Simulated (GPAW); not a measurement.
# A Zr chain with one N atom in line: transmission at several levels, part 2 of 2

How well does a Zr chain with one N atom in line conduct at low bias, and how far do basis and functional move the answer?

GPAW 26.7.0; GPAW LCAO, PAW setups; Landauer transmission from Green's functions with principal layers (ASE), zero bias.

So far, transmission at the Fermi level (one spin): step 2 (double-zeta polarised basis, PBE, GPAW) 2.14; step 3 (basis szp(dzp), PBE, GPAW) 2.21; step 4 (basis sz(dzp), PBE, GPAW) 2.21; step 5 (revPBE) 2.11.

## 8. Grid spacing 0.3, k-points along the lead 40, density threshold 0.01

The real-space grid carries density and potential; a coarse one breaks translation symmetry along the lead and scatters electrons that should pass. The lead's own mesh along the current sets its density and potential; where the lead is aligned to the junction's end layer, a rigid shift drops out. The Hamiltonian is taken from the last density. The density threshold is one of the tests that end the cycle; the energy must settle too, so a loose value may not be the test that decides.

This step: GPAW LCAO, PAW setups; Landauer transmission from Green's functions with principal layers (ASE), zero bias (GPAW 26.7.0).

The input, run.py:

```python
import json
import numpy as np
from ase import Atoms
from ase.transport.calculators import TransportCalculator
from gpaw import GPAW, FermiDirac
from gpaw.lcao.tools import get_lcao_hamiltonian
from scipy.linalg import eigh

# The junction with lead layers at both ends, along the third cell vector
device = Atoms(
    ['Zr', 'Zr', 'Zr', 'Zr', 'Zr', 'Zr', 'N', 'Zr', 'Zr', 'Zr', 'Zr', 'Zr', 'Zr'],
    positions=[
        [4.50000, 4.50000, 1.30000],
        [4.50000, 4.50000, 3.90000],
        [4.50000, 4.50000, 6.50000],
        [4.50000, 4.50000, 9.10000],
        [4.50000, 4.50000, 11.70000],
        [4.50000, 4.50000, 14.30000],
        [4.50000, 4.50000, 16.10610],
        [4.50000, 4.50000, 17.91220],
        [4.50000, 4.50000, 20.51220],
        [4.50000, 4.50000, 23.11220],
        [4.50000, 4.50000, 25.71220],
        [4.50000, 4.50000, 28.31220],
        [4.50000, 4.50000, 30.91220]],
    cell=[[9.0, 0.0, 0.0], [0.0, 9.0, 0.0], [0.0, 0.0, 32.2122]],
    pbc=True)

# One principal layer of the lead: the first 4 atoms of the device
lead = Atoms(
    ['Zr', 'Zr', 'Zr', 'Zr'],
    positions=[
        [4.50000, 4.50000, 1.30000],
        [4.50000, 4.50000, 3.90000],
        [4.50000, 4.50000, 6.50000],
        [4.50000, 4.50000, 9.10000]],
    cell=[[9.0, 0.0, 0.0], [0.0, 9.0, 0.0], [0.0, 0.0, 10.4]],
    pbc=True)

settings = dict(mode='lcao', basis='dzp', xc='PBE', h=0.3,
                occupations=FermiDirac(0.1), maxiter=250,
                mixer=dict(beta=0.1, nmaxold=8, weight=100.0),
                convergence=dict(density=0.01))
energies = np.arange(-3, 3 + 1e-9, 0.075)
eta = 0.0001
n1, n2 = 1, 1
# k and -k transmit alike, so half of the mesh across the current serves
mesh = [(i, j) for i in range(n1) for j in range(n2) if (i, j) <= (-i % n1, -j % n2)]
weights = np.array([1 if (i, j) == (-i % n1, -j % n2) else 2 for i, j in mesh]) / (n1 * n2)

# [... helper functions left out ...]
fermi_lead = ground_state(lead, (1, 1, 40), 'lead.txt')
fermi_device = ground_state(device, (1, 1, 3), 'device.txt')
# [... loop over the mesh left out, but for ...]
        # Shift the lead onto the potential of the device's first layer
        shift = ((H[:, 0, 0] - H0[:, 0, 0]) / S0[0, 0]).real.mean()
# [...]
kT = 8.617333e-5 * 300
bias = [0.1, 0.2, 0.5, 1.0, 1.5, 2.0]
# [... integrals and printing left out ...]
```

The run is started by

```sh
OMP_NUM_THREADS=1 OPENBLAS_NUM_THREADS=1 python run.py
```

Output:

```text
basis functions: device 361, principal layer 116
Fermi level: lead -1.7782 eV, device -1.8401 eV; lead shifted by -0.0027 eV
largest coupling past the next layer 1.05e-05 eV, largest misfit of the first layer 0.095 eV
  E-E_F (eV)   T (one spin)  [channel counts left out]
    -3.000    1.6687e-09
    -2.925    1.6440e-09
    -2.850    1.6209e-09
    -2.775    1.6019e-09
    -2.700    1.5997e-09
    -2.625    1.8582e-09
    -2.550    7.1966e-03
    -2.475    2.7406e-02
    -2.400    3.9868e-02
    -2.325    4.9868e-02
    -2.250    5.9235e-02
    -2.175    6.8561e-02
    -2.100    7.7889e-02
    -2.025    8.6907e-02
    -1.950    9.5028e-02
    -1.875    1.0147e-01
[...]
2.475    5.1760e-01
     2.550    5.3610e-01
     2.625    5.5480e-01
     2.700    5.7410e-01
     2.775    5.9441e-01
     2.850    6.1607e-01
     2.925    6.3943e-01
     3.000    6.6483e-01
conductance at 300 K: 2.1329 G0 a cell; thermopower -3.598 uV/K
current from the zero-bias T(E) at 0.1 V: 16.566 uA
current from the zero-bias T(E) at 0.2 V: 33.34 uA
current from the zero-bias T(E) at 0.5 V: 85.693 uA
current from the zero-bias T(E) at 1.0 V: 172.04 uA
current from the zero-bias T(E) at 1.5 V: 254.37 uA
current from the zero-bias T(E) at 2.0 V: 328.2 uA
```

The job ended after 55 s (1 thread of Arm Neoverse V2, shared host; peak memory 0.58 GiB).

The run finished with changed settings (h = 0.3, lead_nz = 40 and conv = 0.01); it serves as a test.

The two runs compared:

```
                                           quantity    this run  sound run  difference
                                   conductance (G₀)      2.1329     2.2228     -0.0899
largest coupling past the next principal layer (eV)    1.052e-5   1.053e-5     -6.5e-9
   largest misfit of the first principal layer (eV)    0.094801   0.082780      0.0120
                    shift that aligns the lead (eV)  -0.0026505   0.014941     -0.0176
         transmission at the Fermi level (one spin)      2.1099     2.1443     -0.0343
```

## 9. A second varied run

A last run, with other settings again.

Edit run.py of step 8 so:

```diff
@@ -39,8 +39,8 @@
 
-settings = dict(mode='lcao', basis='dzp', xc='PBE', h=0.3,
-                occupations=FermiDirac(0.1), maxiter=250,
+settings = dict(mode='lcao', basis='dzp', xc='PBE', h=0.18,
+                occupations=FermiDirac(0.1), maxiter=50,
                 mixer=dict(beta=0.1, nmaxold=8, weight=100.0),
-                convergence=dict(density=0.01))
+                convergence=dict(density=0.0001))
 energies = np.arange(-3, 3 + 1e-9, 0.075)
-eta = 0.0001
+eta = 0.5
 n1, n2 = 1, 1
@@ -51,3 +51,3 @@
 # [... helper functions left out ...]
-fermi_lead = ground_state(lead, (1, 1, 40), 'lead.txt')
+fermi_lead = ground_state(lead, (1, 1, 11), 'lead.txt')
 fermi_device = ground_state(device, (1, 1, 3), 'device.txt')
```

Output:

```text
basis functions: device 361, principal layer 116
Fermi level: lead -1.7895 eV, device -1.8390 eV; lead shifted by 0.0149 eV
largest coupling past the next layer 1.05e-05 eV, largest misfit of the first layer 0.083 eV
  E-E_F (eV)   T (one spin)  [channel counts left out]
    -3.000    1.0597e-01
    -2.925    1.0438e-01
    -2.850    1.0270e-01
    -2.775    1.0091e-01
    -2.700    9.9005e-02
    -2.625    9.7000e-02
    -2.550    9.4952e-02
    -2.475    9.2971e-02
    -2.400    9.1209e-02
    -2.325    8.9808e-02
    -2.250    8.8836e-02
    -2.175    8.8247e-02
    -2.100    8.7880e-02
    -2.025    8.7500e-02
    -1.950    8.6862e-02
    -1.875    8.5771e-02
[...]
2.475    2.0658e-02
     2.550    2.0144e-02
     2.625    1.9734e-02
     2.700    1.9374e-02
     2.775    1.9008e-02
     2.850    1.8596e-02
     2.925    1.8118e-02
     3.000    1.7571e-02
conductance at 300 K: 0.066169 G0 a cell; thermopower 3.156 uV/K
current from the zero-bias T(E) at 0.1 V: 0.51289 uA
current from the zero-bias T(E) at 0.2 V: 1.027 uA
current from the zero-bias T(E) at 0.5 V: 2.5892 uA
current from the zero-bias T(E) at 1.0 V: 5.3164 uA
current from the zero-bias T(E) at 1.5 V: 8.1446 uA
current from the zero-bias T(E) at 2.0 V: 10.709 uA
```

It took 2.8 min on 1 thread; peak memory 1.9 GiB.

The run finished. A setting was moved off its sound value on purpose, so it serves as a test and not as the result.

The fault put into the input: a broadening of tenths of an eV (eta = 0.5).

The two runs compared:

| quantity | this run | sound run | difference |
| --- | --- | --- | --- |
| conductance (G₀) | 0.066169 | 2.2228 | -2.16 |
| transmission at the Fermi level (one spin) | 0.066074 | 2.1443 | -2.08 |

One result that differs is the conductance, 0.0662 G₀ against 2.22 G₀.

## 10. Outcome

| Property | Result |
| --- | --- |
| conductance | 2.22 G₀ |
| transmission at the Fermi level, mean of the spins | 2.14 |

What this shows: In the dzp basis the junction conducts 2.22 G₀ at 300 K, with T = 2.14 a spin at the Fermi level; the szp basis reaches that conductance within 10 %. At the Fermi level the three most open eigenchannels pass 0.80, 0.64 and 0.64. Measured against the first run (dzp), the nearest curve is that of dzp-revPBE (r.m.s. 0.033) and the farthest that of sz (0.17). Over the compared runs wall time goes from 93 s (sz) to 172 s (dzp), on a shared host. The geometry was built from estimated bond lengths and not relaxed, so the numbers describe this model structure. The run had no spin polarisation, so a magnetic state, which chains and small molecules with open shells often have, wasn't tested. An evenly spaced straight chain is an idealisation: free chains tend to dimerise, zigzag or, where a band edge lies near the Fermi level, turn magnetic. The currents use the zero-bias T(E) throughout, which holds only while the bias is small against the distance to the nearest feature. Within about eight thermal energies of the Fermi level ln T(E) bends sharply from one computed energy to the next, or the lead's channel count changes, so the thermal averages, above all the thermopower, rest on an interpolation that may be rough.

[Logs are printed without paths, hosts, clocks, repeated set-up lines and the standing remarks that a program may print on its own settings, such as how far it seeks lower states.]

[Hosts, paths, dates, database ids (printed as entryN), source tags and the programs' standing remarks are cut or masked in the printed files.]
